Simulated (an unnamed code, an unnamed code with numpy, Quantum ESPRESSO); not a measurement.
# Quantum ESPRESSO and the unnamed code on the carriers of GeCl2 (invented, CdI2 type), part 5 of 5

How far can the band-edge numbers of GeCl2 (invented, CdI2 type) be trusted? Compute them twice, with different programs.

Quantum ESPRESSO 7.5 and the unnamed code; DFT PBEsol, scalar-relativistic, plane waves, GBRV ultrasoft pseudopotentials (the session's first sound run).

So far. Step 10 (Effective masses, the unnamed code): The refined gap is 2.341 eV, within a few meV of the value on the ground-state mesh. Step 11 (Transport from the interpolated bands, the unnamed code): The thermal density-of-states mass of electrons, 0.72 mₑ, agrees with 0.68 mₑ from the curvature and the valley count.

## (12) Deformation potentials, the unnamed code (continued)

Central differences at +-0.005; hydro per unit volume strain; mean over a degenerate set; potential at the nuclei: smooth potential under a Gaussian of 0.2 Å, mean over atoms; neither reference gives absolute potentials. Deformation, by row:

```
strain        band  point  kx (Å⁻¹)  ky (Å⁻¹)  kz (Å⁻¹)  dE/d(strain), from the electrostatic potential at the nuclei (eV)  the same from the deepest semicore band (eV)  lowest branch less the mean (eV)  highest branch less the mean (eV)
 hydro  conduction      A         0         0    -0.504                                                             -2.673                                        -1.628                                 -                                  -
 hydro     valence      H    -1.088         0    -0.504                                                             -0.808                                         0.238                                 -                                  -
    xx  conduction      A         0         0    -0.504                                                             -4.149                                        -2.681                                 -                                  -
    xx     valence      H    -1.088         0    -0.504                                                             -0.513                                         0.955                                 -                                  -
    zz  conduction      A         0         0    -0.504                                                              0.257                                         0.408                                 -                                  -
    zz     valence      H    -1.088         0    -0.504                                                             -1.289                                        -1.137                                 -                                  -
```

One per cent more volume, by uniform scaling, moves the gap of 2.34 eV by -19 meV.

## (13) Zone-centre phonons and dielectric response, the unnamed code

Phonons follow from the second derivative of the energy, found here by linear response.

This step: DFT PBEsol, scalar-relativistic, plane waves, PAW; PAW set soft_1 (unnamed code).

input.yaml reads:

```yaml
crystal:
  lattice:
    - [3.8513536758, 0.0, 0.0]
    - [-1.9256768379, 3.3353701222, 0.0]
    - [0.0, 0.0, 6.236632778]
  atoms:
    - { symbol: Ge, position: [0.0, 0.0, 0.0] }
    - { symbol: Cl, position: [0.3333333333, 0.6666666667, 0.235336229] }
    - { symbol: Cl, position: [0.6666666667, 0.3333333333, 0.764663771] }
kpoints:
  mp_grid: { grid: [9, 9, 4] }
hamiltonian:
  xc: pbesol
  pseudopotentials: { kind: paw, paw: { folder: soft_1 }, xc_functional: pbe }
scf:
  occupations: { method: fixed }
output:
  eigenvalues: true
phonons:
  method: dfpt
  dielectric: true
  rigid_motions: translations
```

Launch:

```bash
$ dft run input.yaml --threads 4 --pin off --max-ram 9216MiB --backend cpu --events-out ev --progress --plain --runs-dir out
```

Numbers of over 12 decimals in the logs are rounded to 6 here.

The program printed:

```text
[...]
Crystal: 3 atoms, lattice volume = 80.114 Å³
Basis set: ecut = 420 eV, 1557 PW (Γ), exchange–correlation on 54×54×90 points (8 copies of the dense FFT grid, shifted against one another)
Bands: 18, of which v1, the nominal top of the filled ones, is band 14 counted from 1 (13 counted from 0)
Symmetry: 12 space group operations
k-points: 95 of 324 (irreducible under 2 space group operations, time reversal used)
[...]
optical modes at Γ + LO–TO along q̂ = [1.0000, 0.0000, 0.0000]:
      ω (cm⁻¹)  modes    IR ((D/Å)²/amu)
[...]
optical modes at Γ + LO–TO along q̂ = [0.0000, 1.0000, 0.0000]:
      ω (cm⁻¹)  modes    IR ((D/Å)²/amu)
[...]
optical modes at Γ + LO–TO along q̂ = [0.0000, 0.0000, 1.0000]:
      ω (cm⁻¹)  modes    IR ((D/Å)²/amu)
         52.30      2            23.1888
        159.34      2             0.0000
        197.61      1             0.0000
        258.81      1             1.2047
[key lines of the parts left out:]
SCF converged after 11 iterations
Free energy (F): -6377.376035 eV
Fermi energy:    2.851376 eV
```

It took 27 s on 4 threads of Arm Neoverse V2, shared host; peak memory 0.78 GiB.

This step gave:

```yaml
free_energy: -6377.3760 eV
vbm_k: 0.3333, 0.3333, -0.5
cbm_k: 0, 0, -0.5
point_group: -3m
```

ε∞:

```
5.21 0.00 0.00
0.00 5.21 0.00
0.00 0.00 3.13
```

ε₀ (ions relaxed, fixed cell):

```
118.1   0.0   0.0
  0.0 118.1   0.0
  0.0   0.0   3.7
```

Born charge (rows field, columns displacement) (e), principal values of the symmetric part by kind of site:

```
atom  atoms with these values    low  middle   high   mean
 Ge1                        1   1.37    4.25   4.25   3.29
 Cl2                        2  -2.12   -2.12  -0.68  -1.64
```

In full for Cl2:

```
-2.12  0.00  0.00
 0.00 -2.12  0.00
 0.00  0.00 -0.68
```

The ions raise the dielectric constant from 4.52 to 79.9, as means over the axes. At Γ itself the modes leave out the LO-TO term; with it the longitudinal polar modes lie above their transverse partners.

## (14) Outcome

| Item | Value |
| --- | --- |
| gap | 2.34 (Quantum ESPRESSO), 2.34 (unnamed code) eV |
| electron conductivity mass | 0.486 (Quantum ESPRESSO), 0.488 (unnamed code) mₑ |
| Seebeck, n-type 1e19 cm⁻³, 300 K | -256 (Quantum ESPRESSO), -256 (unnamed code) µV/K |
| Seebeck, p-type 1e19 cm⁻³, 300 K | 430 (Quantum ESPRESSO), 430 (unnamed code) µV/K |
| volume deformation potential of the gap | -1.86 (Quantum ESPRESSO), -1.86 (unnamed code) eV |
| pressure coefficient of the gap | -262 (Quantum ESPRESSO), -258 (unnamed code) meV/GPa |
| bulk modulus | 4.1 (Quantum ESPRESSO), 4.2 (unnamed code) GPa |
| ε∞ | 4.52 (Quantum ESPRESSO), 4.52 (unnamed code) |
| static dielectric constant | 77.8 (Quantum ESPRESSO), 79.9 (unnamed code) |

What this shows: The gaps differ by 1 meV. Among the quantities of the table that exceed 0.2 in their units, and the masses, the largest relative difference is in the static dielectric constant (2.6 %), and the median over these 9 is 0.0 %. The programs use different potentials, which explains part of the differences. Potentials of a single edge depend on each program's reference level, so only differences of edges are ranked here. The runs shown took (CPU time) 2.2 min in the unnamed code, on shared hosts. The structure was relaxed in Quantum ESPRESSO beforehand. The strained runs behind the potentials are not shown. Semilocal functionals usually give gaps that are too small, and light masses that are too light along with them. Spin–orbit coupling is left out, which can shift and split bands of the heavier elements. The structure was built on a prototype and is not known to exist; its stability against other structures was not tested. The PAW files were made for PBE, whichever functional acts on the valence electrons. Below cubic symmetry pressure strains the axes unequally, so the pressure coefficient is built from the potentials along the axes and differs from −a/B.

[Launcher and loader lines and one remark on files are left out of these logs.]

[Logs are printed without paths, hosts, clocks, repeated set-up lines and the standing remarks that a program may print on its own settings, such as how far it seeks lower states.]

[Hosts, paths, dates, database ids (printed as entryN), source tags and the programs' standing remarks are cut or masked in the printed files.]
